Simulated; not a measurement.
**LiMgBN2 (I-4m2): the gap under strain at three levels**

Does the cheap functional get the change of gap under strain right for LiMgBN2 (I-4m2)?

Main program and level: unnamed code; a semilocal functional, HSE06 and G0W0, plane waves, PAW.

**1. Starting point**

The structure is tetragonal, space group I-4m2 (No. 119). Conventional cell: a = 3.819 Å, b = 3.819 Å, c = 8.887 Å, α = 90.00°, β = 90.00°, γ = 90.00°. Li has 4 N at 2.10 Å nearest. Nearest to Mg lie 4 N at 2.10 Å. Nearest to B lie 2 N at 1.34 Å. Nearest to N lie 1 B at 1.34 Å and 2 Li at 2.10 Å and 2 Mg at 2.10 Å. Farther neighbours and most contacts between anions are not listed.

The start is the Materials Project's (PBE, PBE+U or r2SCAN) relaxed structure.

**2. Unstrained: relaxing the ions**

A relaxation at this level of theory: leftover forces would pass straight into the levels.

This step: DFT, PBE, plane waves, PAW; PAW set soft_1.

input.yaml reads:

```yaml
crystal:
  lattice:
    - [-1.909656, 1.909656, 4.443522]
    - [1.909656, -1.909656, 4.443522]
    - [1.909656, 1.909656, -4.443522]
  atoms:
    - { symbol: Li, position: [0.25, 0.75, 0.5] }
    - { symbol: Mg, position: [0.75, 0.25, 0.5] }
    - { symbol: B, position: [0.5, 0.5, 0.0] }
    - { symbol: "N", position: [0.6512635, 0.6512635, 0.0] }
    - { symbol: "N", position: [0.3487365, 0.3487365, 0.0] }
kpoints:
  mp_grid: { grid: [8, 8, 8] }
hamiltonian:
  xc: pbe
  pseudopotentials: { kind: paw, paw: { folder: soft_1 } }
scf:
  occupations: { method: fermi_dirac, width: 0.02 }
relax:
  f_tol: 0.01
output:
  write_density: true
  write_potential: true
  elf: true
  volumetric_format: npy
```

Launch:

```
$ dft run input.yaml --threads 2 --pin off --max-ram 92160MiB --backend cuda --events-out ev --progress --plain --runs-dir out --devices 1 --max-vram 13GiB
```

Numbers of over 12 decimals in the logs are rounded to 6 here.

The log of the run:

```text
GPUs: using 1 of 1 available (devices: 1).
Engine: dft, x86_64-unknown-linux-gnu
Pseudopotentials: kind: paw
Pseudopotential: Li, paw, valence charge 3, recommended cutoff 420 eV (normal), soft_1/Li.paw
Pseudopotential: Mg, paw, valence charge 10, recommended cutoff 420 eV (normal), soft_1/Mg.paw
Pseudopotential: B, paw, valence charge 3, recommended cutoff 420 eV (normal), soft_1/B.paw
Pseudopotential: N, paw, valence charge 5, recommended cutoff 420 eV (normal), soft_1/N.paw
Functional definition: PBE
  parameter kappa = 0.804
  parameter beta = 0.066725
  exchange = pbe_x(kappa = kappa, mu = beta*pi^2/3)
  correlation = pbe_c(beta = beta)
device memory: the entry about to start is reckoned to put 1.5 GiB on a device that reports 35.6 GiB free (of which the cap on the GPU budget leaves the run 13.0 GiB)
GPU FFT provider: cuFFT
GPU libraries: cuBLAS 13.8.2, cuFFT 12.4.0, cuSOLVER 12.3.4
Crystal: 5 atoms, lattice volume = 64.818 Å³
Basis set: ecut = 420 eV, 1283 PW (Γ), exchange–correlation on 72×72×72 points (8 copies of the dense FFT grid, shifted against one another)
Bands: 18, of which v1, the nominal top of the filled ones, is band 13 counted from 1 (12 counted from 0)
Symmetry: 8 space group operations
Space group: I-4m2 (ITA 119), of the structure as read, at distance tolerance 4.0e-5 Å
k-points: 59 of 512 (time reversal used)
Non-local potential: Li, projectors of the file, l = 0: 3, l = 1: 2, l = 2: 1
Non-local potential: Mg, projectors of the file, l = 0: 3, l = 1: 2, l = 2: 1
Non-local potential: B, projectors of the file, l = 0: 2, l = 1: 2, l = 2: 1
Non-local potential: N, projectors of the file, l = 0: 2, l = 1: 2, l = 2: 1
PAW form: soft (Blöchl's): semilocal exchange-correlation on the pseudo side does not see the compensation charge
PAW one-centre angular grid: Li, 110 points (default); XC on 96 Gauss nodes
PAW one-centre angular grid: Mg, 110 points (default); XC on 64 Gauss nodes
PAW one-centre angular grid: B, 110 points (default); XC on 64 Gauss nodes
PAW one-centre angular grid: N, 110 points (default); XC on 64 Gauss nodes
Initial density: superposition of atomic densities (chi_scale 0.1, normalization cell, long waves kept (reshape's long-wave potential 0.02 eV rms))
Initial wavefunctions: pseudopotential atomic-orbital guess
GPU buffer pool allocated for 46656 grid points (all kernels)
GPU transforms: local potential and band sums: pruned to the plane-wave sphere, on 36×36×36
Functional: x = pbe(κ = 0.804, μ = 0.219515), c = pbe(β = 0.066725)
SCF iter   1: F=—  HF=-3059.828813 eV  |F-HF|=—  |Δ(HF+E_count)|=         —  Δρ=1.03e-1  dr2=9.26e0  ethr=3.10e-3  ⟨swp⟩=6.2  Hψ=5759  notcnv=0
[...]
SCF iter   6: F=-3057.063845 eV  HF=-3057.063844 eV  |F-HF|=4.75e-7  |Δ(HF+E_count)|=   2.00e-5  Δρ=3.45e-5  dr2=5.81e-7  ethr=9.62e-9  ⟨swp⟩=10.6  Hψ=8367  notcnv=0
SCF 1 converged in 6 iterations: F = -3057.063845 eV  dr2 = 5.81e-7
[...]
relax step   1: F+E_penalty+E_count = -3057.06384481 eV  Δ(F+E_penalty+E_count) = +0.000e0 eV  max|allowed force component| = 4.889e-2 eV/Å  Δτ_max = 0.0000 Å  (6 SCF iters, dr2 threshold 2.50e-6 eV, accepted)
[...]
relax step   2: F+E_penalty+E_count = -3057.06388117 eV  Δ(F+E_penalty+E_count) = -3.635e-5 eV  max|allowed force component| = 1.373e-2 eV/Å  Δτ_max = 0.0006 Å  (3 SCF iters, dr2 threshold 1.49e-7 eV, accepted)
[...]
relax step   3: F+E_penalty+E_count = -3057.06388445 eV  Δ(F+E_penalty+E_count) = -3.286e-6 eV  max|allowed force component| = 4.490e-4 eV/Å  Δτ_max = 0.0002 Å  (3 SCF iters, accepted)
device memory: the entry about to start is reckoned to put 1.6 GiB on a device that reports 38.5 GiB free (of which the cap on the GPU budget leaves the run 13.0 GiB)
NSCF: frozen V_eff on 59 k-points, pencils in batches of 32, up to order 72
[...]
SCF converged after 3 iterations
Free energy (F): -3057.063884 eV
Harris-Foulkes:  -3057.063884 eV  (|F-HF|=2.08e-8)
Internal energy: -3057.063884 eV  (E = F + TS)
E sigma→0 (E₀):  -3057.063884 eV
Fermi energy:    4.414904 eV
--- Per-component energies (eV) ---
  E_band       = -480.552739
  E_kinetic    = 394.387187
  E_local      = -2696.364146  (includes V_loc(G=0)·N_el)
  E_nonlocal   = 254.504272
  E_hartree    = 952.834760
  E_xc         = -187.433254
  E_vxc        = -235.006218  (∫ρ·V_xc dr)
  E_paw        = -659.428690  (= ΣΔE_a)
  E_vpaw       = -103.745242  (= ΣTr[D̂ρ^β])
  E_aug_tail   = 0.001975  (compensation charges beyond the density's cutoff)
  E_ewald      = -1115.565988
  E_smearing   = -0.000000  (= −TS)
  E_closure    = -0.000000  (closes the sum)
  Σ components = -3057.063884   (vs F -3057.063884, Δ=0.00e0)
--- Forces (eV/Å), atoms counted from 1 ---
  atom   1  Li     0.00000000     0.00000000     0.00000000
  atom   2  Mg    -0.00000000     0.00000000    -0.00000000
  atom   3  B     -0.00000000     0.00000000     0.00000000
  atom   4  N      0.00000000     0.00000000     0.00044899
  atom   5  N     -0.00000000     0.00000000    -0.00044899
  max |Σ_I F_I| component: 3.73e-17 eV/Å
--- Band table (eV; the first three rows and the last of 59) ---
  k-point 0: bands = [... 9 lower, 0.9938, 0.9938, 1.7540, 1.7540, 5.7076, 9.1901, 10.9347, 10.9347, ... 1 higher]
  k-point 1: bands = [... 9 lower, 0.6619, 0.8693, 1.6624, 2.0201, 6.3787, 9.6270, 10.4158, 10.4249, ... 1 higher]
  k-point 2: bands = [... 9 lower, 0.0746, 0.5600, 1.4550, 2.3849, 7.5917, 9.8005, 9.9497, 10.9132, ... 1 higher]
  k-point 58: bands = [... 9 lower, 0.2038, 0.2038, 3.1055, 3.1055, 6.6523, 9.4450, 9.6551, 9.6551, ... 1 higher]
--- Relaxed structure (3 steps of the walk, 3 accepted, 0 SCFs on fresh bases) ---
  F+E_penalty+E_count = -3057.06388445 eV   max|allowed force component| = 4.490e-4 eV/Å
  atoms:
    - { symbol: Li, position: [0.25, 0.75, 0.5] }
    - { symbol: Mg, position: [0.75, 0.25, 0.5] }
    - { symbol: B, position: [0.5, 0.5, 0] }
    - { symbol: N, position: [0.651355, 0.651355, 0] }
    - { symbol: N, position: [0.348645, 0.348645, 0] }
```

The job ended after 11 s (1 × NVIDIA H100 80GB HBM3 (shared by 6 runs) with 2 threads of AMD EPYC 7R13 (Zen 3), shared host; peak memory 0.94 GiB).

No atom moved by 0.005 Å in the relaxation.

**3. Unstrained: PBE**

input.yaml reads:

```yaml
crystal:
  lattice:
    - [-1.909656, 1.909656, 4.443522]
    - [1.909656, -1.909656, 4.443522]
    - [1.909656, 1.909656, -4.443522]
  atoms:
    - { symbol: Li, position: [0.25, 0.75, 0.5] }
    - { symbol: Mg, position: [0.75, 0.25, 0.5] }
    - { symbol: B, position: [0.5, 0.5, 0.0] }
    - { symbol: "N", position: [0.6513550692, 0.6513550692, 0.0] }
    - { symbol: "N", position: [0.3486449308, 0.3486449308, 0.0] }
kpoints:
  mp_grid: { grid: [8, 8, 8] }
  band_path:
    path:
      - [0.0, 0.0, 0.0]
      - [0.0, 0.0, 0.5]
      - [0.25, 0.25, 0.25]
      - [0.0, 0.5, 0.0]
      - [0.5, 0.5, -0.5]
      - [0.2961738, 0.7038262, -0.2961738]
      - [-0.2961738, 0.2961738, 0.2961738]
      - [-0.0923476, 0.0923476, 0.5]
    npoints: 1
hamiltonian:
  xc: pbe
  pseudopotentials: { kind: paw, paw: { folder: soft_1 } }
scf:
  occupations: { method: fermi_dirac, width: 0.02 }
  n_extra_bands: 5
output:
  eigenvalues: true
  forces: true
  stress: true
  write_density: true
  write_potential: true
  elf: true
  volumetric_format: npy
```

The log of the run:

```text
[...]
GPUs: using 1 of 1 available (devices: 1).
[...]
GPU FFT provider: cuFFT
GPU libraries: cuBLAS 13.8.2, cuFFT 12.4.0, cuSOLVER 12.3.4
Crystal: 5 atoms, lattice volume = 64.818 Å³
Basis set: ecut = 420 eV, 1283 PW (Γ), exchange–correlation on 72×72×72 points (8 copies of the dense FFT grid, shifted against one another)
Bands: 18, of which v1, the nominal top of the filled ones, is band 13 counted from 1 (12 counted from 0)
Symmetry: 8 space group operations
[...]
k-points: 59 of 512 (time reversal used)
[...]
GPU buffer pool allocated for 46656 grid points (all kernels)
[...]
SCF iter   1: F=—  HF=-3059.826499 eV  |F-HF|=—  |Δ(HF+E_count)|=         —  Δρ=1.03e-1  dr2=9.26e0  ethr=3.10e-3  ⟨swp⟩=6.2  Hψ=5757  notcnv=0
[...]
SCF iter   7: F=-3057.063884 eV  HF=-3057.063884 eV  |F-HF|=4.55e-8  |Δ(HF+E_count)|=   6.98e-7  Δρ=7.41e-6  dr2=2.40e-8  ethr=3.85e-10  ⟨swp⟩=15.4  Hψ=8845  notcnv=0
SCF 1 converged in 7 iterations: F = -3057.063884 eV  dr2 = 2.40e-8
[...]
NSCF: frozen V_eff on 8 k-points
SCF converged after 7 iterations
Free energy (F): -3057.063884 eV
[...]
Internal energy: -3057.063884 eV  (E = F + TS)
E sigma→0 (E₀):  -3057.063884 eV
Fermi energy:    4.414827 eV
[...]
--- Forces (eV/Å), atoms counted from 1 ---
  atom   1  Li     0.00000000     0.00000000     0.00000000
  atom   2  Mg    -0.00000000     0.00000000    -0.00000000
  atom   3  B     -0.00000000     0.00000000     0.00000000
  atom   4  N      0.00000000     0.00000000     0.00034543
  atom   5  N     -0.00000000     0.00000000    -0.00034543
  max |Σ_I F_I| component: 3.82e-17 eV/Å
--- Stress (GPa, compression-positive) ---
       -0.426888       0.000000      -0.000000
        0.000000      -0.426888       0.000000
       -0.000000       0.000000      -0.280724
  P = ⅓ Tr σ = -0.3782 GPa (-3.782 kbar)
--- Band table (eV; the first three rows and the last of 59) ---
  k-point 0: bands = [... 9 lower, 0.9938, 0.9938, 1.7540, 1.7540, 5.7075, 9.1901, 10.9347, 10.9347, ... 1 higher]
  k-point 1: bands = [... 9 lower, 0.6619, 0.8693, 1.6624, 2.0201, 6.3785, 9.6269, 10.4158, 10.4248, ... 1 higher]
  k-point 2: bands = [... 9 lower, 0.0746, 0.5600, 1.4550, 2.3849, 7.5915, 9.8005, 9.9496, 10.9132, ... 1 higher]
  k-point 58: bands = [... 9 lower, 0.2038, 0.2038, 3.1056, 3.1056, 6.6521, 9.4450, 9.6550, 9.6550, ... 1 higher]
```

The job ended after 6.5 s (1 × NVIDIA H100 80GB HBM3 (shared by 6 runs) with 2 threads; peak memory 0.91 GiB; 7.1 s of CPU time).

This step gave:

```
pressure             : -0.3782 GPa
gap                  : 2.602 eV
valence top at       : M
conduction bottom at : Γ
least direct gap     : 3.547 eV
```

The gap is indirect, with the least direct gap 0.94 eV higher.

**4. Unstrained: G0W0**

Now the one-shot GW correction: screening in the RPA, then the self-energy of the levels asked for. This step takes PAW set soft_1 files.

This step: G0W0 on PBE, plane waves, PAW; PAW set soft_1.

input.yaml, the sections that differ from step 3:

```yaml
kpoints:
  mp_grid: { grid: [6, 6, 6] }
scf:
  occupations: { method: fixed }
gw:
  n_empty_bands: 243
  ecut_chi: 140
  qp_bands: [v2, c2]
  qp_kpoints: band_edges
  screening: { model: contour_deformation }
# crystal, hamiltonian: as in step 3
# output: removed
```

The log of the run:

```text
GPUs: using 1 of 1 available (devices: 1).
[...]
GPU FFT provider: cuFFT
GPU libraries: cuBLAS 13.8.2, cuFFT 12.4.0, cuSOLVER 12.3.4
Crystal: 5 atoms, lattice volume = 64.818 Å³
Basis set: ecut = 420 eV, 1283 PW (Γ)
Bands: 18, of which v1, the nominal top of the filled ones, is band 13 counted from 1 (12 counted from 0)
Symmetry: 8 space group operations
[...]
k-points: 30 of 216 (time reversal used)
[...]
GPU buffer pool allocated for 46656 grid points (all kernels)
[...]
SCF iter   1: F=—  HF=-3059.826567 eV  |F-HF|=—  |Δ(HF+E_count)|=         —  Δρ=1.03e-1  dr2=9.26e0  ethr=3.10e-3  ⟨swp⟩=5.0  Hψ=2573  notcnv=0  defer=78
[...]
SCF iter   8: F=-3057.063838 eV  HF=-3057.063838 eV  |F-HF|=3.38e-9  |Δ(HF+E_count)|=   5.72e-7  Δρ=2.63e-6  dr2=3.67e-9  ethr=3.85e-10  ⟨swp⟩=9.6  Hψ=2373  notcnv=0
SCF 1 converged in 8 iterations: F = -3057.063838 eV  dr2 = 3.67e-9
[...]
NSCF: frozen V_eff on 30 k-points, pencils in batches of 32, up to order 72
[...]
G₀W₀ screening: q 1/30
[... further progress lines ...]
[...]
SCF converged after 8 iterations
Free energy (F): -3057.063838 eV
[...]
Internal energy: -3057.063838 eV  (E = F + TS)
E sigma→0 (E₀):  -3057.063838 eV
Fermi energy:    3.105618 eV
[...]
--- Band table (eV; the first three rows and the last of 30) ---
  k-point 0: bands = [... 9 lower, 0.9939, 0.9939, 1.7540, 1.7540, 5.7077, 9.1902, 10.9348, 10.9348, ... 1 higher]
  k-point 1: bands = [... 9 lower, 0.4677, 0.7772, 1.5999, 2.1537, 6.7997, 9.9036, 10.1519, 10.3226, ... 1 higher]
  k-point 2: bands = [... 9 lower, -0.1033, 0.3530, 1.3185, 2.5443, 7.9172, 9.7419, 9.8542, 11.3570, ... 1 higher]
  k-point 29: bands = [... 9 lower, 0.2039, 0.2039, 3.1056, 3.1056, 6.6524, 9.4450, 9.6551, 9.6551, ... 1 higher]
--- G₀W₀: contour deformation, 6 samples at zero and on the imaginary axis and 3 off it, 216 q-points, 243 empty bands' worth ---
  eigenvalues of the whole cell's RPA ε∞ on this k-mesh (on a slab, of 1 + 4πα/V) = 2.6241, 2.6241, 3.5217; static W/v taken at q = 0 is 0.350403
  bands read: the sum over 256 bands ends inside a degenerate multiplet in 1 slot, whose members it reads at an even weight; the widest, k=25: bands 256 to 257 (counted from 1) at 1/2 each
  gw.qp_kpoints: band_edges: 16 of 30 stored k-points solved, in 2 passes; an edge of the gap read off the rows below is read off those points alone
    valence top: of the k-points left out ik 6 came nearest to being solved in a further pass, in band 13 (counted from 1, as in the quasiparticle table): it holds the edge there only if its correction is more favourable than any solved in that band by at least 0.525 eV; those differ by 0.185 eV
    conduction bottom: of the k-points left out ik 17 came nearest to being solved in a further pass, in band 14 (counted from 1, as in the quasiparticle table): it holds the edge there only if its correction is more favourable than any solved in that band by at least 0.838 eV; those differ by 0.554 eV
    ik  band        ε_KS         Σx   Σc(E_QP)       V_xc       Z   E_QP_lin       E_QP  E_QP is
     0    12      1.7540   -19.7864     2.9222   -15.5052  0.7661     0.3660     0.3950  root
     0    13      1.7540   -19.7864     2.9222   -15.5052  0.7661     0.3660     0.3950  root
     0    14      5.7077    -5.3706    -3.1986    -9.0593  0.8378     6.1998     6.1979  root
     0    15      9.1902    -3.8061    -3.7062    -8.1481  0.8325     9.8303     9.8260  root
     3    12      1.1906   -19.4308     3.0868   -14.8748  0.7620    -0.3179    -0.2785  root
     3    13      2.6659   -20.1001     2.6208   -16.2036  0.7750     1.3693     1.3903  root
     3    14      8.2113    -3.3287    -3.3953    -7.0674  0.8393     8.5558     8.5547  root
     3    15      8.7463    -6.5572    -3.9798   -11.6808  0.8104     9.9041     9.8901  root
[...]
29    12      3.1056   -20.6964     2.5284   -16.9939  0.7748     1.9153     1.9316  root
    29    13      3.1056   -20.6964     2.5284   -16.9939  0.7748     1.9153     1.9316  root
    29    14      6.6524    -5.0833    -3.2019    -8.7673  0.8357     7.1365     7.1345  root
    29    15      9.4450    -6.3575    -3.8683   -11.0475  0.8164    10.2749    10.2668  root
```

It took 52 s on 1 × NVIDIA H100 80GB HBM3 (shared by 6 runs) with 2 threads; peak memory 1.6 GiB.

Numbers from this step:

```
bands summed                                 : 256
RPA ε∞ on this mesh (eigenvalues)            : 2.624, 2.624, 3.522
plane waves in the screening matrix          : 237
q-points in the mesh                         : 216
G0W0 gap on the mesh                         : 4.266 eV
k of the valence top                         : -0.5, -0.5, -0.5
k of the conduction bottom                   : 0, 0, 0
starting gap on the mesh                     : 2.602 eV
Z at the valence top                         : 0.7748
Z at the conduction bottom                   : 0.8378
least direct G0W0 gap on the computed points : 5.203 eV
```

The gap on the mesh goes from 2.60 eV to 4.27 eV, a correction of +1.66 eV. Between the two edge states, bare exchange in place of the xc potential would open the gap by 7.39 eV, and correlation takes back 5.73 eV.

**5. Unstrained: HSE06**

The screened hybrid is the usual rung above semilocal functionals: a quarter of exact exchange, cut off beyond a few ångström.

This step: DFT, HSE06, plane waves, PAW; PAW set soft_1.

input.yaml: that of step 4 with these lines changed.

```diff
@@ -13,4 +13,15 @@
   mp_grid: { grid: [6, 6, 6] }
+  band_path:
+    path:
+      - [0.0, 0.0, 0.0]
+      - [0.0, 0.0, 0.5]
+      - [0.25, 0.25, 0.25]
+      - [0.0, 0.5, 0.0]
+      - [0.5, 0.5, -0.5]
+      - [0.2961738, 0.7038262, -0.2961738]
+      - [-0.2961738, 0.2961738, 0.2961738]
+      - [-0.0923476, 0.0923476, 0.5]
+    npoints: 1
 hamiltonian:
-  xc: pbe
+  xc: hse06
   pseudopotentials: { kind: paw, paw: { folder: soft_1 } }
@@ -18,7 +29,4 @@
   occupations: { method: fixed }
-gw:
-  n_empty_bands: 243
-  ecut_chi: 140
-  qp_bands: [v2, c2]
-  qp_kpoints: band_edges
-  screening: { model: contour_deformation }
+  n_extra_bands: 5
+output:
+  eigenvalues: true
```

The log of the run:

```text
[...]
GPUs: using 1 of 1 available (devices: 1).
[...]
davidson cushion auto → on  (no smearing: the cushion is to keep the highest requested band from converging to the state above it; pin scf.eigensolver.cushion to override)
[...]
GPU FFT provider: cuFFT
GPU libraries: cuBLAS 13.8.2, cuFFT 12.4.0, cuSOLVER 12.3.4
Crystal: 5 atoms, lattice volume = 64.818 Å³
Basis set: ecut = 420 eV, 1283 PW (Γ)
Bands: 18, of which v1, the nominal top of the filled ones, is band 13 counted from 1 (12 counted from 0)
Symmetry: 8 space group operations
[...]
k-points: 30 of 216 (time reversal used)
[...]
GPU buffer pool allocated for 46656 grid points (all kernels)
[...]
SCF iter   1: F=—  HF=-3059.796794 eV  |F-HF|=—  |Δ(HF+E_count)|=         —  Δρ=1.03e-1  dr2=9.26e0  ethr=1.00e-1  ⟨swp⟩=5.9  Hψ=1864  notcnv=0
[...]
hybrid outer 2: dexx = +8.828e-7 eV, tail = 5.47e-8 eV, Δε = 2.48e-3 eV (about 1.28e-4 eV left of the loop's levels)
[...]
hybrid SCF converged: 2 outer / 7 inner (+5 warm-up), last move |dexx| = 8.83e-7 eV, tail = 5.47e-8 eV
Stability not checked: this state was not tested for a lower state beside it, because the functional holds exact exchange (a hybrid, or Hartree-Fock), whose exchange loop this test does not read (fock_operator; see scf.lower_state_search)
Free energy (F): -3057.380024 eV
Frozen-core exchange: fock
[...]
Internal energy: -3057.380024 eV  (E = F + TS)
E sigma→0 (E₀):  -3057.380024 eV
Fermi energy:    2.280402 eV
[...]
--- Band table (eV; the first three rows and the last of 30) ---
  k-point 0: bands = [... 9 lower, -0.0149, -0.0149, 0.8083, 0.8083, 5.9961, 9.6203, 11.7517, 11.7517, ... 1 higher]
  k-point 1: bands = [... 9 lower, -0.5700, -0.2468, 0.6380, 1.2306, 7.1289, 10.4012, 10.8408, 10.9260, ... 1 higher]
  k-point 2: bands = [... 9 lower, -1.3061, -0.6979, 0.3257, 1.6612, 8.2608, 10.3928, 10.4884, 11.9015, ... 1 higher]
  k-point 29: bands = [... 9 lower, -0.8968, -0.8968, 2.2804, 2.2804, 6.9179, 9.9668, 10.3302, 10.3302, ... 1 higher]
```

Run time: 36 s. Hardware: 1 × NVIDIA H100 80GB HBM3 (shared by 6 runs) with 2 threads; peak memory 1.8 GiB; 39 s of CPU time.

This step gave:

```yaml
gap: 3.716 eV
valence_top_at: M
conduction_bottom_at: Γ
least_direct_gap: 4.638 eV
exact_exchange_fraction: 0.25
```

The gap stands +1.11 eV against PBE.

[end of part 1 of 4]

[Paths, hosts, dates, memory and timing lines, banners, echoed tables and standing remarks are left out of the program output.]

[Logs are printed without paths, hosts, clocks, repeated set-up lines and the standing remarks that a program may print on its own settings, such as how far it seeks lower states.]

[Runs of the session that timed out or met a known fault of the program may be left out.]

[Cells called generated may have been cut or substituted from an entry of the Crystallography Open Database or the Materials Project.]

[Hosts, paths, dates, database ids (printed as entryN), source tags and the programs' standing remarks are cut or masked in the printed files.]
